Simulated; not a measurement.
# Dielectric response of CaF2 (111) films

Aim: the electronic and static ε of fluorite CaF2 (111) from films of several thicknesses in a field.

Main program and level: unnamed code; plane-wave DFT, PBEsol, built-in PAW.

Report form: the programs' logs are mostly left out.

## (1) Set-up

The cell holds 6 atoms: 4 F and 2 Ca. Cell: a = 3.861 Å, b = 3.861 Å, c = 22.728 Å, α = 90.0°, β = 90.0°, γ = 120.0°. It derives from CaF2 (fluorite CaF2). Vacuum lies along c.

## (2) Relaxing the film, 6 atoms, units 2

The structure is relaxed first, because levels and dipoles at a surface follow the positions of the outer atoms.

File input.yaml:

```yaml
crystal:
  lattice:
    - [3.86080303, 0.0, 0.0]
    - [-1.93040151, 3.3435535, 0.0]
    - [0.0, 0.0, 22.7284987047]
  atoms:
    - { symbol: F, position: [0.66666667, 0.33333333, 0.3959786397] }
    - { symbol: Ca, position: [0.33333333, 0.66666667, 0.4306524265] }
    - { symbol: F, position: [0.0, 0.0, 0.4653262132] }
    - { symbol: F, position: [0.33333333, 0.66666667, 0.5346737868] }
    - { symbol: Ca, position: [0.0, 0.0, 0.5693475735] }
    - { symbol: F, position: [0.66666667, 0.33333333, 0.6040213603] }
kpoints:
  mp_grid: { grid: [12, 12, 1] }
hamiltonian:
  xc: pbesol
scf:
  occupations: { method: fixed }
  convergence: { dr2_threshold: 1.0e-09 }
efield:
  axis: 3
  dipole_correction: true
  ramp_position: 0.97
  ramp_width: 0.06
relax:
  f_tol: 0.003
  max_steps: 100
output:
  write_potential: true
  write_density: true
  volumetric_format: npy
```

Launch:

```
> dft run input.yaml --threads 4 --pin off --max-ram 16384MiB --backend cpu --events-out ev --progress --plain --runs-dir out
```

The job ended after 15 s (4 threads of Arm Neoverse V1, shared host; peak memory 0.58 GiB; 58 s of CPU time).

Relaxation path:

```tsv
step	energy less that of the first step (eV)	largest force component (eV/Å)
1	0.0000	0.1838
2	-0.0095	0.1026
3	-0.0119	0.0307
4	-0.0120	0.0085
5	-0.0121	0.0002
```

The run keeps the 6 symmetry operations that it works with, so distortions that break them were not tested.

The atoms that moved most (Å):

```tsv
atom	dx	dy	dz	length
F1	0.000	0.000	0.044	0.044
F6	0.000	0.000	-0.044	0.044
Ca2	0.000	0.000	0.037	0.037
Ca5	0.000	0.000	-0.037	0.037
F4	0.000	0.000	-0.030	0.030
F3	0.000	0.000	0.030	0.030
```

The relaxed structure:

```xyz
6
Lattice="3.8608 0.0000 0.0000 -1.9304 3.3436 0.0000 0.0000 0.0000 22.7285" Properties=species:S:1:pos:R:3
F     1.9304    1.1145    9.0440
Ca    0.0000    2.2290    9.8252
F     0.0000    0.0000   10.6062
F     0.0000    2.2290   12.1223
Ca    0.0000    0.0000   12.9033
F     1.9304    1.1145   13.6844
```

Numbers from this step:

| Quantity | Value |
| --- | --- |
| gap on the k-mesh | 6.663 eV |
| dipole along the normal | 4.18e-7 e·Å |
| ionisation energy, upper face | 7.990 eV |
| electron affinity, upper face | 1.327 eV |

Running mean over 3.152 Å of the planar mean; the ramp of the sawtooth is left out. Table of electron's electrostatic potential energy less the highest filled level by z:

z (Å), electron's electrostatic potential energy less the highest filled level (eV) and a bar from the least value:
```
      3.0       7.99 ##############################
      3.5       7.99 ##############################
      4.0       7.99 ##############################
      4.5       7.99 ##############################
      5.0       7.99 ##############################
      5.5       7.99 ##############################
      6.0       7.98 ##############################
      6.5       7.94 ##############################
      7.0       7.70 #############################
      7.5       6.64 #########################
      8.0       4.86 ###################
      8.5       2.93 ############
      9.0       1.16 #####
      9.5       0.12 ##
     10.0      -0.12 #
     10.5      -0.26 
     11.0      -0.35 
     11.5      -0.36 
     12.0      -0.31 
     12.5      -0.19 #
     13.0      -0.03 #
     13.5       0.57 ###
     14.0       2.07 #########
     14.5       3.98 ################
     15.0       5.88 ######################
     15.5       7.33 ############################
     16.0       7.89 ##############################
     16.5       7.97 ##############################
     17.0       7.99 ##############################
     17.5       7.99 ##############################
     18.0       7.99 ##############################
     18.5       7.99 ##############################
     19.0       7.99 ##############################
     19.5       7.99 ##############################
```

The relaxation took 5 steps and lowered the energy by 0.012 eV; the largest force on the free atoms ends at 2.4e-4 eV/Å.

The gap is 6.66 eV, with the valence edge 7.99 eV and the conduction edge 1.33 eV under the upper vacuum level.

## (3) Single point on the relaxed film, 6 atoms, units 2

The film was relaxed beforehand; a single point on the relaxed positions gives its levels and potential.

input.yaml, the sections that differ from step 2:

```yaml
crystal:
  lattice:
    - [3.8608030283, -2.9e-09, 0.0]
    - [-1.9304015116, 3.3435535029, 0.0]
    - [0.0, 0.0, 22.7284987047]
  atoms:
    - { symbol: F, position: [0.6666666667, 0.3333333333, 0.3979166974] }
    - { symbol: Ca, position: [0.3333333333, 0.6666666667, 0.4322845304] }
    - { symbol: F, position: [0.0, 0.0, 0.4666459292] }
    - { symbol: F, position: [0.3333333333, 0.6666666667, 0.5333540643] }
    - { symbol: Ca, position: [0.0, 0.0, 0.567715474] }
    - { symbol: F, position: [0.6666666667, 0.3333333333, 0.6020833047] }
output:
  eigenvalues: true
  write_potential: true
  write_density: true
  volumetric_format: npy
# kpoints, hamiltonian, scf, efield: as in step 2
# relax: removed
```

Run time: 5.2 s. Hardware: 4 threads; peak memory 0.59 GiB; 20 s of CPU time.

Numbers from this step:

- gap on the k-mesh: 6.662 eV
- dipole along the normal: 8.38e-8 e·Å

Running mean over 3.152 Å of the planar mean; the ramp of the sawtooth is left out. Electron's electrostatic potential energy less the highest filled level against z:

```tsv
z (Å)	electron's electrostatic potential energy less the highest filled level (eV)
3.0	7.99
3.5	7.99
4.0	7.99
4.5	7.99
5.0	7.99
5.5	7.99
6.0	7.98
6.5	7.94
7.0	7.70
7.5	6.64
8.0	4.86
8.5	2.93
9.0	1.16
9.5	0.121
10.0	-0.116
10.5	-0.259
11.0	-0.352
11.5	-0.358
12.0	-0.312
12.5	-0.186
13.0	-0.0347
13.5	0.566
14.0	2.07
14.5	3.98
15.0	5.88
15.5	7.33
16.0	7.89
16.5	7.97
17.0	7.99
17.5	7.99
18.0	7.99
18.5	7.99
19.0	7.99
19.5	7.99
```

The gap is 6.66 eV, with the valence edge 7.99 eV and the conduction edge 1.33 eV under the upper vacuum level.

## (4) Atoms held, 6 atoms, units 2, field 0.05 V/Å

A sawtooth potential applies the field, turning back in the middle of the vacuum. With the dipole correction the typed value is the field outside the slab. The induced dipole is small, so the SCF threshold is tight.

input.yaml: that of step 3 with these lines changed.

```diff
@@ -18,3 +18,3 @@
   occupations: { method: fixed }
-  convergence: { dr2_threshold: 1.0e-09 }
+  convergence: { dr2_threshold: 1.0e-10 }
 efield:
@@ -24,4 +24,4 @@
   ramp_width: 0.06
+  amplitude: 0.05
 output:
-  eigenvalues: true
   write_potential: true
```

Wall time 5.9 s (4 threads); peak memory 0.56 GiB.

Numbers from this step:

```yaml
gap_on_the_k_mesh: 6.630 eV
dipole_along_the_normal: 0.01324 e·Å
```

The dipole is 0.0132 e·Å, and the gap on the mesh 6.630 eV.

## (5) Atoms held, 6 atoms, units 2, field -0.05 V/Å

input.yaml: that of step 4 with these lines changed.

```diff
@@ -24,3 +24,3 @@
   ramp_width: 0.06
-  amplitude: 0.05
+  amplitude: -0.05
 output:
```

Wall time 6 s (4 threads); peak memory 0.57 GiB; 23 s of CPU time.

The dipole is -0.0132 e·Å, and the gap on the mesh 6.630 eV.

## (6) Response with the atoms held, 6 atoms, units 2

This step: plane-wave DFT, PBEsol, built-in PAW; response to a field along the normal, atoms held.

The two fields give this film's response with the atoms held: the electronic part.

This step gave:

```yaml
equivalent_conductor_thickness_p_eps_0ae: 3.712 Å
distance_between_the_outer_atoms: 4.640 Å
thickness: 6.305 Å
```

Local field over the applied field, running mean. From the potentials at -0.05 and 0.05 V/Å; running mean over 3.152 Å, taken twice. The local field over applied field by z:

z (Å), local field over applied field and a bar from the least value:
```
      4.5      0.998 ##############################
      5.0      0.995 ##############################
      5.5      0.986 #############################
      6.0      0.966 ############################
      6.5      0.932 ##########################
      7.0      0.881 ########################
      7.5      0.815 ####################
      8.0      0.739 ################
      8.5      0.659 ############
      9.0      0.584 ########
      9.5      0.521 #####
     10.0      0.474 ###
     10.5      0.443 #
     11.0      0.427 
     11.5      0.424 
     12.0      0.434 #
     12.5      0.458 ##
     13.0      0.497 ####
     13.5      0.553 #######
     14.0      0.624 ##########
     14.5      0.703 ###############
     15.0      0.782 ###################
     15.5      0.853 ######################
     16.0      0.910 #########################
     16.5      0.952 ############################
     17.0      0.978 #############################
     17.5      0.992 ##############################
     18.0      0.997 ##############################
     18.5      0.999 ##############################
```

Electrons, planar mean, per unit field. Table of induced electron density by z:

z (Å), induced electron density (e/Å³ per V/Å) and a bar from the least value:
```
     4.12    0.00000 ###############
     4.55    0.00000 ###############
     4.97    0.00000 ###############
     5.26    0.00000 ###############
     5.68    0.00001 ###############
     6.11    0.00003 ###############
     6.53    0.00008 ################
     6.82    0.00017 ################
     7.24    0.00043 ##################
     7.67    0.00103 #####################
     8.10    0.00204 ###########################
     8.38    0.00252 ##############################
     8.81    0.00105 #####################
     9.23    0.00213 ############################
     9.66    0.00002 ###############
     9.94   -0.00001 ###############
    10.37   -0.00183 ####
    10.80    0.00026 #################
    11.22   -0.00014 ##############
    11.51    0.00014 ################
    11.93   -0.00026 #############
    12.36    0.00183 ##########################
    12.78    0.00001 ###############
    13.07   -0.00002 ###############
    13.49   -0.00213 ##
    13.92   -0.00105 #########
    14.35   -0.00252 
    14.63   -0.00204 ###
    15.06   -0.00103 #########
    15.48   -0.00043 ############
    15.91   -0.00017 ##############
    16.19   -0.00008 ###############
    16.62   -0.00003 ###############
    17.05   -0.00001 ###############
    17.47    0.00000 ###############
    17.76    0.00000 ###############
    18.18    0.00000 ###############
    18.61    0.00000 ###############
```

By hand: between -0.05 and 0.05 V/Å the dipole changes by 0.02648 e·Å, a slope of 0.2648 e·Å²/V. A perfect conductor of thickness t has p = ε₀AEt, so t = 180.95 × 0.2648 / 12.909 = 3.71 Å (e/ε₀ = 180.95 V·Å, A in Å²).

The induced dipole is that of a conductor 3.71 Å thick.

## (7) Relaxing in the field, 6 atoms, field 0.05 V/Å

This step: plane-wave DFT, PBEsol, built-in PAW.

Now the atoms may follow the field. A weak field makes forces of meV/Å to tens of meV/Å, so the force tolerance is set well below the usual one.

input.yaml: that of step 5 with these lines changed.

```diff
@@ -24,3 +24,6 @@
   ramp_width: 0.06
-  amplitude: -0.05
+  amplitude: 0.05
+relax:
+  f_tol: 0.0006
+  max_steps: 70
 output:
```

Elapsed: 13 s, on 4 threads; peak memory 0.56 GiB; 49 s of CPU time.

No atom moved by 0.005 Å in the relaxation.

This step gave:

```yaml
gap_on_the_k_mesh: 6.655 eV
dipole_along_the_normal: 0.02163 e·Å
```

The relaxation took 4 steps and lowered the energy by 2.1e-4 eV; the largest force on the free atoms ends at 3.6e-4 eV/Å.

The dipole is 0.0216 e·Å, and the gap on the mesh 6.655 eV.

## (8) Field on, atoms free, 6 atoms, field -0.05 V/Å

The opposite sign, again from the field-free geometry; the difference of the two cancels what relaxes without a field.

input.yaml: that of step 7 with these lines changed.

```diff
@@ -24,3 +24,3 @@
   ramp_width: 0.06
-  amplitude: 0.05
+  amplitude: -0.05
 relax:
```

The job ended after 13 s (4 threads; peak memory 0.56 GiB; 49 s of CPU time).

No atom moved by 0.005 Å in the relaxation.

The relaxation took 4 steps and lowered the energy by 2.1e-4 eV; the largest force on the free atoms ends at 3.6e-4 eV/Å.

The dipole is -0.0216 e·Å, and the gap on the mesh 6.655 eV.

## (9) Response with the atoms relaxed, 6 atoms, units 2

This step: plane-wave DFT, PBEsol, built-in PAW; response to a field along the normal, atoms relaxed.

The two relaxed runs give the static response.

Numbers from this step:

```yaml
equivalent_conductor_thickness_p_eps_0ae: 6.064 Å
```

Local field over the applied field, running mean. From the potentials at -0.05 and 0.05 V/Å; running mean over 3.152 Å, taken twice. The local field over applied field by z:

```tsv
z (Å)	local field over applied field
4.12	0.999
4.55	0.998
4.97	0.994
5.26	0.984
5.68	0.954
6.11	0.939
6.53	0.926
6.82	0.882
7.24	0.770
7.67	0.645
8.10	0.526
8.38	0.456
8.81	0.383
9.23	0.282
9.66	0.152
9.94	0.0988
10.37	0.0694
10.80	0.0807
11.22	0.0990
11.51	0.0990
11.93	0.0807
12.36	0.0694
12.78	0.0988
13.07	0.152
13.49	0.282
13.92	0.383
14.35	0.456
14.63	0.526
15.06	0.645
15.48	0.770
15.91	0.882
16.19	0.926
16.62	0.939
17.05	0.954
17.47	0.984
17.76	0.994
18.18	0.998
18.61	0.999
```

The induced dipole is that of a conductor 6.06 Å thick.

## (10) Relaxing the film, 9 atoms, units 3

This step: plane-wave DFT, PBEsol, built-in PAW.

System of this step: CaF2 (111), 3 units. The cell holds 9 atoms: 6 F and 3 Ca. Cell: a = 3.861 Å, b = 3.861 Å, c = 25.881 Å, α = 90.0°, β = 90.0°, γ = 120.0°. It derives from CaF2 (fluorite CaF2). Vacuum lies along c.

The next thickness, treated alike, so that differences show the interior and the faces cancel.

File input.yaml:

```yaml
crystal:
  lattice:
    - [3.86080303, 0.0, 0.0]
    - [-1.93040151, 3.3435535, 0.0]
    - [0.0, 0.0, 25.8808311744]
  atoms:
    - { symbol: F, position: [0.66666667, 0.33333333, 0.3477477187] }
    - { symbol: Ca, position: [0.33333333, 0.66666667, 0.378198175] }
    - { symbol: F, position: [0.0, 0.0, 0.4086486312] }
    - { symbol: F, position: [0.33333333, 0.66666667, 0.4695495437] }
    - { symbol: Ca, position: [0.0, 0.0, 0.5] }
    - { symbol: F, position: [0.66666667, 0.33333333, 0.5304504563] }
    - { symbol: F, position: [0.0, 0.0, 0.5913513688] }
    - { symbol: Ca, position: [0.66666667, 0.33333333, 0.621801825] }
    - { symbol: F, position: [0.33333333, 0.66666667, 0.6522522813] }
kpoints:
  mp_grid: { grid: [12, 12, 1] }
hamiltonian:
  xc: pbesol
scf:
  occupations: { method: fixed }
  convergence: { dr2_threshold: 1.0e-09 }
efield:
  axis: 3
  dipole_correction: true
  ramp_position: 0.97
  ramp_width: 0.06
relax:
  f_tol: 0.003
  max_steps: 100
output:
  write_potential: true
  write_density: true
  volumetric_format: npy
```

It took 27 s on 4 threads; peak memory 0.74 GiB; 1.8 min of CPU time.

The steps of the relaxation:

```tsv
step	energy less that of the first step (eV)	largest force component (eV/Å)
1	0.0000	0.1613
2	-0.0104	0.0754
3	-0.0127	0.0104
4	-0.0128	0.0063
5	-0.0128	0.0003
```

Forces are held to the 6 operations that the run works with; a distortion that breaks them can't arise in this run.

The atoms that moved most (Å):

```tsv
atom	dx	dy	dz	length
F1	0.000	0.000	0.065	0.065
F9	0.000	0.000	-0.065	0.065
Ca2	0.000	0.000	0.058	0.058
Ca8	0.000	0.000	-0.058	0.058
F7	0.000	0.000	-0.044	0.044
F3	0.000	0.000	0.044	0.044
F6	0.000	0.000	-0.011	0.011
F4	0.000	0.000	0.011	0.011
```

The relaxed structure:

```cif
data_structure
_symmetry_space_group_name_H-M 'P 1'
_symmetry_Int_Tables_number 1
_cell_length_a 3.8608
_cell_length_b 3.8608
_cell_length_c 25.8808
_cell_angle_alpha 90.000
_cell_angle_beta 90.000
_cell_angle_gamma 120.000
_cell_volume 334.09
loop_
_atom_site_label
_atom_site_type_symbol
_atom_site_fract_x
_atom_site_fract_y
_atom_site_fract_z
_atom_site_occupancy
F1 F 0.66667 0.33333 0.35026 1
Ca2 Ca 0.33333 0.66667 0.38046 1
F3 F 0.00000 0.00000 0.41037 1
F4 F 0.33333 0.66667 0.46996 1
Ca5 Ca 0.00000 0.00000 0.50000 1
F6 F 0.66667 0.33333 0.53004 1
F7 F 0.00000 0.00000 0.58963 1
Ca8 Ca 0.66667 0.33333 0.61954 1
F9 F 0.33333 0.66667 0.64974 1
```

The relaxation took 5 steps and lowered the energy by 0.013 eV; the largest force on the free atoms ends at 3.0e-4 eV/Å.

The gap is 6.74 eV, with the valence edge 8.02 eV and the conduction edge 1.28 eV under the upper vacuum level.

## (11) Single point on the relaxed film, 9 atoms, units 3

input.yaml, the sections that differ from step 10:

```yaml
crystal:
  lattice:
    - [3.8608030283, -2.9e-09, 0.0]
    - [-1.9304015116, 3.3435535029, 0.0]
    - [0.0, 0.0, 25.8808311744]
  atoms:
    - { symbol: F, position: [0.6666666667, 0.3333333333, 0.3502572693] }
    - { symbol: Ca, position: [0.3333333333, 0.6666666667, 0.3804577485] }
    - { symbol: F, position: [0.0, 0.0, 0.4103655438] }
    - { symbol: F, position: [0.3333333333, 0.6666666667, 0.469960457] }
    - { symbol: Ca, position: [0.0, 0.0, 0.5] }
    - { symbol: F, position: [0.6666666667, 0.3333333333, 0.5300395423] }
    - { symbol: F, position: [0.0, 0.0, 0.5896344561] }
    - { symbol: Ca, position: [0.6666666667, 0.3333333333, 0.6195422519] }
    - { symbol: F, position: [0.3333333333, 0.6666666667, 0.6497427311] }
output:
  eigenvalues: true
  write_potential: true
  write_density: true
  volumetric_format: npy
  elf: true
# kpoints, hamiltonian, scf, efield: as in step 10
# relax: removed
```

It took 9.7 s on 4 threads; peak memory 0.8 GiB.

The gap is 6.73 eV, with the valence edge 8.02 eV and the conduction edge 1.28 eV under the upper vacuum level.

## (12) Atoms held, 9 atoms, units 3, field 0.05 V/Å

input.yaml: that of step 11 with these lines changed.

```diff
@@ -21,3 +21,3 @@
   occupations: { method: fixed }
-  convergence: { dr2_threshold: 1.0e-09 }
+  convergence: { dr2_threshold: 1.0e-10 }
 efield:
@@ -27,4 +27,4 @@
   ramp_width: 0.06
+  amplitude: 0.05
 output:
-  eigenvalues: true
   write_potential: true
@@ -32,2 +32 @@
   volumetric_format: npy
-  elf: true
```

It took 12 s on 4 threads; peak memory 0.78 GiB.

The dipole is 0.0195 e·Å, and the gap on the mesh 6.628 eV.

## (13) Single point, 9 atoms, units 3, field -0.05 V/Å

input.yaml: that of step 12 with these lines changed.

```diff
@@ -27,3 +27,3 @@
   ramp_width: 0.06
-  amplitude: 0.05
+  amplitude: -0.05
 output:
```

Wall time 12 s (4 threads); peak memory 0.78 GiB.

The dipole is -0.0195 e·Å, and the gap on the mesh 6.628 eV.

## (14) Response with the atoms held, 9 atoms, units 3

This step: plane-wave DFT, PBEsol, built-in PAW; response to a field along the normal, atoms held.

Local field over the applied field, running mean. From the potentials at -0.05 and 0.05 V/Å; running mean over 3.152 Å, taken twice. The local field over applied field by z:

```tsv
z (Å)	local field over applied field
5	0.995
6	0.967
7	0.883
8	0.743
9	0.588
10	0.479
11	0.433
12	0.426
13	0.426
14	0.426
15	0.436
16	0.488
17	0.605
18	0.761
19	0.897
20	0.973
21	0.996
```

The induced dipole is that of a conductor 5.48 Å thick.

(Part 1 of 3 ends here.)

[Logs are printed without paths, hosts, clocks, repeated set-up lines and the standing remarks that a program may print on its own settings, such as how far it seeks lower states.]

[Hosts, paths, dates, database ids (printed as entryN), source tags and the programs' standing remarks are cut or masked in the printed files.]

[Maps of the electrostatic potential energy from the program leave out the sawtooth potential of an applied field or a dipole correction, so their vacuum need not be flat; planar profiles and work functions include it.]
